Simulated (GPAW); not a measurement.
# Core-hole calculation of the Ni K edge in BaNi2P2 (I4/mmm)

What does one-electron theory with a core hole give for the Ni K edge of BaNi2P2 (I4/mmm)?

Main program and level: GPAW 26.7.0; X-ray absorption from dipole matrix elements to empty bands, plane-wave PAW LDA.

## Step 1: Starting point

The structure is tetragonal, space group I4/mmm (No. 139). Conventional cell: a = 3.909 Å, b = 3.909 Å, c = 12.082 Å, α = 90.00°, β = 90.00°, γ = 90.00°. Ba has 10 P at 3.38 to 4.10 Å and 8 Ni at 3.60 Å and 4 Ba at 3.91 Å nearest. Ni has 4 P at 2.23 Å and 4 Ni at 2.76 Å and 4 Ba at 3.60 Å nearest. Nearest to P lie 4 Ni at 2.23 Å and 5 Ba at 3.38 to 4.10 Å and 9 P at 3.51 to 3.91 Å. Farther neighbours are not listed.

## Step 2: The field without a hole

The ground state comes first: it tells whether the system has a gap, which decides how the excited electron is treated.

Input file scf.py:

```python
import numpy as np
from ase import Atoms
from ase.parallel import parprint, paropen
from gpaw import GPAW, PW, FermiDirac, Mixer, MixerDif, setup_paths
from gpaw.test import gen
setup_paths.insert(0, '.')
gen('Ni', name='nch1s', xcname='LDA', corehole=(1, 0, 0), write_xml=True)
from gpaw.mpi import world
world.barrier()

atoms = Atoms('BaNi2P2',
    cell=[[-1.95474694, 1.95474694, 6.04113016],
     [1.95474694, -1.95474694, 6.04113016],
     [1.95474694, 1.95474694, -6.04113016]],
    scaled_positions=[[0, 0, 0],
     [0.25, 0.75, 0.5],
     [0.75, 0.25, 0.5],
     [0.33922987, 0.33922987, 0],
     [0.66077013, 0.66077013, 0]],
    magmoms=[0.0, 2.0, 2.0, 0.0, 0.0],
    pbc=True)
atoms.calc = calc = GPAW(legacy_gpaw=True, mode=PW(430, force_complex_dtype=True), xc='LDA', setups={1: 'nch1s'},
    kpts={'size': (5, 5, 5), 'gamma': True}, occupations=FermiDirac(0.05),
    charge=0, mixer=MixerDif(0.05, 8, 50), maxiter=150,
    convergence={'density': 0.0001, 'eigenstates': 1e-6}, txt='scf.txt')
energy = atoms.get_potential_energy() + calc.get_reference_energy()
ef = calc.get_fermi_level()
out = dict(energy=energy, fermi=ef, forces=atoms.get_forces().tolist(), magmoms=atoms.get_magnetic_moments().tolist())
parprint(f'all-electron energy {energy:.4f} eV, Fermi level {ef:.4f} eV')
ev = np.array([[calc.get_eigenvalues(k, s) for k in range(len(calc.get_ibz_k_points()))] for s in range(calc.get_number_of_spins())])
out['homo'], out['lumo'], out['counts'] = ev[ev < ef].max(), ev[ev > ef].min(), sorted(set((ev < ef).sum((0, 2)).tolist()))
out['filled'] = (ev[:, 0] < ef).sum(1).tolist()
import json
with paropen('out.json', 'w') as f:
    json.dump(out, f)
```

Run with:

```
> OMP_NUM_THREADS=1 mpirun -n 2 gpaw python scf.py
```

Numbers of over 12 decimals in the logs are rounded to 6 here.

The log of the run:

```text
Input parameters:
  convergence: {density: 0.0001,
                eigenstates: 1e-06}
  kpts: {gamma: True,
         size: (5, 5, 5)}
  maxiter: 150
  mixer: {backend: pulay,
          beta: 0.05,
          method: difference,
          nmaxold: 8,
          weight: 50}
  mode: {ecut: 430.0,
         force_complex_dtype: True,
         name: pw}
  occupations: {fixmagmom: False,
                name: fermi-dirac,
                width: 0.05}
  setups: {1: nch1s}

Initialize ...

[... PAW data sets ...]

Reference energy: -322254.176907  # eV

Spin-polarized calculation.
Initial magnetic moment: 4.000000

[... convergence settings ...]
Symmetries present (total): 8
  [... symmetry matrices ...]

125 k-points: 5 x 5 x 5 Monkhorst-Pack grid
18 k-points in the irreducible part of the Brillouin zone
       k-points in crystal coordinates                weights
   0:     0.00000000    0.00000000    0.00000000          1/125
   1:     0.20000000   -0.20000000    0.00000000          4/125
   2:     0.20000000   -0.20000000    0.20000000          4/125
   3:     0.20000000    0.00000000    0.00000000          8/125
   4:     0.20000000    0.20000000   -0.20000000          2/125
   5:     0.40000000   -0.40000000    0.00000000          4/125
   6:     0.40000000   -0.40000000    0.20000000          8/125
   7:     0.40000000   -0.40000000    0.40000000          4/125
   8:     0.40000000   -0.20000000    0.00000000         16/125
   9:     0.40000000   -0.20000000    0.20000000          8/125
          ...
  17:     0.40000000    0.40000000    0.40000000          8/125

Wave functions: Plane wave expansion
  Cutoff energy: 430.000 eV
  Number of coefficients (min, max): 1856, 1889
  Pulay-stress correction: 0.000000 eV/Ang^3 (de/decut=0.000000)
  Using FFTW library
  Wavefunction extrapolation:
    Improved wavefunction reuse through dual PAW basis

Occupation numbers: Fermi-Dirac:
  width: 0.0500  # eV

Eigensolver
   Davidson(niter=2)

Densities:
  Coarse grid: 32*32*32 grid
  Fine grid: 64*64*64 grid
  Total Charge: 0.000000

Density mixing:
  Method: difference
  Backend: pulay
  Linear mixing parameter: 0.05
  old densities: 8
  Width of damping distribution: 1.1
  Damping of long wavelength oscillations: 50

[... Hamiltonian set-up ...]
Number of atoms: 5
Number of atomic orbitals: 37
Number of bands in calculation: 37
Number of valence electrons: 52
Bands to converge: occupied

... initialized

Initializing position-dependent things.

Density initialized from atomic densities
Creating initial wave functions:
  37 bands from LCAO basis set

       P

       P Ni
            Ni

       Ba

Atomic positions and initial magnetic moments

Positions:
   0 Ba     0.000000    0.000000    0.000000    ( 0.0000,  0.0000,  0.0000)
   1 Ni     1.954747    0.000000    3.020565    ( 0.0000,  0.0000,  2.0000)
   2 Ni    -0.000000    1.954747    3.020565    ( 0.0000,  0.0000,  2.0000)
   3 P     -0.000000    0.000000    4.098664    ( 0.0000,  0.0000,  0.0000)
   4 P      0.000000   -0.000000    7.983597    ( 0.0000,  0.0000,  0.0000)

Unit cell:
           periodic     x           y           z      points  spacing
  1. axis:    yes   -1.954747    1.954747    6.041130    32     0.1162
  2. axis:    yes    1.954747   -1.954747    6.041130    32     0.1162
  3. axis:    yes    1.954747    1.954747   -6.041130    32     0.0864

  Lengths:   6.643593   6.643593   6.643593
  Angles:  145.777211 145.777211  49.177798

Effective grid spacing dv^(1/3) = 0.1412

iter:   1   -34.998264                   +4.0104
iter:   2   -35.529842   -0.40  -1.38    +1.8501
iter:   3   -35.378194   -0.92  -1.45    +0.4801
iter:   4   -35.301354   -1.98  -1.55    +0.2772
iter:   5   -35.418166   -1.70  -1.63    +0.2202
iter:   6   -35.423917   -3.00  -1.79    +0.1937
iter:   7   -35.284741   -2.60  -1.75    +0.0095
iter:   8   -35.282667   -3.92  -2.27    -0.0128
iter:   9   -35.276270c  -3.57  -2.29    -0.0234
iter:  10   -35.274791c  -5.09  -2.40    -0.0166
iter:  11   -35.273156c  -3.52  -2.43    -0.0147
iter:  12   -35.276535c  -3.99  -2.58    -0.0152
iter:  13   -35.278054c  -4.56  -2.50    -0.0087
iter:  14   -35.271213c  -4.15  -2.53    -0.0028
iter:  15   -35.269212c  -4.38  -2.80    -0.0001
iter:  16   -35.269242c  -5.94  -3.62    +0.0006
iter:  17   -35.269192c  -5.67  -3.61    +0.0004
iter:  18   -35.269186c  -6.81c -4.36c   +0.0002

Converged after 18 iterations.

Dipole moment: (0.000000, -0.000000, 0.000000) |e|*Ang

Total magnetic moment: (0.000000, 0.000000, 0.000243)
Local magnetic moments:
   0 Ba ( 0.000000,  0.000000,  0.000005)
   1 Ni ( 0.000000,  0.000000,  0.000087)
   2 Ni ( 0.000000,  0.000000,  0.000087)
   3 P  ( 0.000000,  0.000000,  0.000010)
   4 P  ( 0.000000,  0.000000,  0.000010)

Energy contributions relative to reference atoms: (reference = -322254.176907)

Kinetic:        +24.503318
Potential:      -17.213074
External:        +0.000000
XC:             -42.557670
Entropy (-ST):   -0.040068
Local:           +0.018274
SIC:             +0.000000
--------------------------
Free energy:    -35.289220
Extrapolated:   -35.269186

Spin contamination: 0.000002 electrons
Showing only first 2 kpts
                      Up                     Down
 Kpt  Band  Eigenvalues  Occupancy  Eigenvalues  Occupancy
  0    24      7.13480    1.00000      7.13491    1.00000
  0    25      8.61566    0.00308      8.61569    0.00308
  0    26     10.15560    0.00000     10.15565    0.00000
  0    27     10.15560    0.00000     10.15565    0.00000

  1    24      7.41121    1.00000      7.41130    1.00000
  1    25      8.44371    0.08795      8.44375    0.08788
  1    26      8.73499    0.00028      8.73504    0.00028
  1    27      9.96189    0.00000      9.96193    0.00000

Fermi level: 8.32676

No gap
No difference between direct/indirect transitions

Forces in eV/Ang:
  0 Ba    0.00000    0.00000    0.00000
  1 Ni   -0.00000    0.00000    0.00000
  2 Ni    0.00000    0.00000    0.00000
  3 P     0.00000    0.00000    0.01456
  4 P    -0.00000    0.00000   -0.01456
Scalar-relativistic atomic LDA calculation for Ni (Nickel, Z=28)
Core hole in 1s state (1s occupation: 2.0)
600 radial gridpoints.
|------------------------------------------------|
|------------------------------------------------|
[... the atom generator's iteration count ...]

Energy contributions:
-------------------------
Kinetic:    +1537.751258
XC:           -60.699976
Potential:  -2994.820198
-------------------------
Total:      -1517.768916

state      eigenvalue         ekin         rmax
-----------------------------------------------
1s^2.0 :  -301.035028   388.934024        0.035
2s^2.0 :   -35.997604    72.392377        0.205
2p^6.0 :   -31.023259    70.728959        0.165
3s^2.0 :    -4.059448    15.962886        0.640
3p^6.0 :    -2.618967    14.035345        0.646
3d^8.0 :    -0.335915     8.991402        0.627
4s^2.0 :    -0.215280     1.327822        2.220
4p^0.0 :    -0.049170     0.563687        3.144
-----------------------------------------------
(units: Bohr and Hartree)

Generating PAW setup
Kinetic energy of the core from tauc = 1391.507298
Cutoffs:
rc(s)=2.200
rc(p)=2.280
rc(d)=2.150
rc(vbar)=2.220
rc(comp)=2.180
rc(nct)=2.280

Kinetic energy of the core states: 1378.952329
Charge: 0.0
Core electrons: 12.0
Valence electrons: 16.0
Pseudo-core charge: 0.043714
Shape function alpha=2.104
Pseudo-electron charge 4.284307
state    eigenvalue         norm
--------------------------------
4s(2) :    -0.215280     1.060160
*s    :     0.784720
3p(6) :    -2.618967     0.052480
4p(0) :    -0.049170     1.003908
3d(8) :    -0.335915     0.225674
*d    :     0.664085
--------------------------------

Diagonalizing with gridspacing h=0.050

state   all-electron     PAW
-------------------------------
4s:      -0.215280    -0.215531
3p:      -2.618967    -2.619713
3d:      -0.335915    -0.336667
*f:                    0.071842
-------------------------------
all-electron energy -322289.4461 eV, Fermi level 8.3268 eV
```

It took 40 s on 2 MPI ranks of Arm Neoverse V2, shared host; peak memory 0.4 GiB.

The mesh shows no gap, so the system is treated as a metal and the core electron is put at the Fermi level (neutral cell).

## Step 3: Supercell without a hole, the energy reference

The photon energy needs a difference of total energies, so the cell and mesh of the coming hole run are first run without a hole.

Changes to scf.py since step 2:

```diff
@@ -10,15 +10,20 @@
 
-atoms = Atoms('BaNi2P2',
-    cell=[[-1.95474694, 1.95474694, 6.04113016],
-     [1.95474694, -1.95474694, 6.04113016],
-     [1.95474694, 1.95474694, -6.04113016]],
+atoms = Atoms('Ba2Ni4P4',
+    cell=[[3.90949388, -3.90949388, 0],
+     [3.90949388, 3.90949388, 0],
+     [-1.95474694, 1.95474694, 6.04113016]],
     scaled_positions=[[0, 0, 0],
-     [0.25, 0.75, 0.5],
-     [0.75, 0.25, 0.5],
-     [0.33922987, 0.33922987, 0],
-     [0.66077013, 0.66077013, 0]],
-    magmoms=[0.0, 2.0, 2.0, 0.0, 0.0],
+     [0.5, 0.5, 0],
+     [0.5, 0.25, 0.5],
+     [0, 0.75, 0.5],
+     [0, 0.25, 0.5],
+     [0.5, 0.75, 0.5],
+     [0.33922987, 0, 0.67845974],
+     [0.83922987, 0.5, 0.67845974],
+     [0.66077013, 0, 0.32154026],
+     [0.16077013, 0.5, 0.32154026]],
+    magmoms=[0.0, 0.0, 2.0, 2.0, 2.0, 2.0, 0.0, 0.0, 0.0, 0.0],
     pbc=True)
-atoms.calc = calc = GPAW(legacy_gpaw=True, mode=PW(430, force_complex_dtype=True), xc='LDA', setups={1: 'nch1s'},
-    kpts={'size': (5, 5, 5), 'gamma': True}, occupations=FermiDirac(0.05),
+atoms.calc = calc = GPAW(legacy_gpaw=True, mode=PW(430, force_complex_dtype=True), xc='LDA', setups={2: 'nch1s'},
+    kpts={'size': (3, 3, 3), 'gamma': True}, occupations=FermiDirac(0.1),
     charge=0, mixer=MixerDif(0.05, 8, 50), maxiter=150,
```

The log of the run:

```text
Input parameters:
  convergence: {density: 0.0001,
                eigenstates: 1e-06}
  kpts: {gamma: True,
         size: (3, 3, 3)}
  maxiter: 150
  mixer: {backend: pulay,
          beta: 0.05,
          method: difference,
          nmaxold: 8,
          weight: 50}
  mode: {ecut: 430.0,
         force_complex_dtype: True,
         name: pw}
  occupations: {fixmagmom: False,
                name: fermi-dirac,
[...]
*s    :     0.784720
3p(6) :    -2.618967     0.052480
4p(0) :    -0.049170     1.003908
3d(8) :    -0.335915     0.225674
*d    :     0.664085
--------------------------------

Diagonalizing with gridspacing h=0.050

state   all-electron     PAW
-------------------------------
4s:      -0.215280    -0.215531
3p:      -2.618967    -2.619713
3d:      -0.335915    -0.336667
*f:                    0.071842
-------------------------------
all-electron energy -644578.8372 eV, Fermi level 8.2588 eV
[key lines of the parts left out:]
Converged after 21 iterations.
Dipole moment: (0.000000, 0.000000, 0.000000) |e|*Ang
Free energy:    -70.622072
Fermi level: 8.25882
```

The job ended after 80 s (2 MPI ranks; peak memory 0.38 GiB).

Reference energy: -644578.837 eV with the cores included.

[end of part 1 of 2]

[Banner, clock and machine lines of the logs are left out without a mark of their own.]

[Logs are printed without paths, hosts, clocks, repeated set-up lines and the standing remarks that a program may print on its own settings, such as how far it seeks lower states.]

[Hosts, paths, dates, database ids (printed as entryN), source tags and the programs' standing remarks are cut or masked in the printed files.]

[Lists of maxima count a maximum above −3 eV only where it reaches 4 % of the highest in the window and stands out from its surroundings by 2 % of it (1.5 % where it reaches 55 %); shoulders and weaker maxima are passed over, and of the rest the first, up to two pre-edge ones and the few strongest are named.]
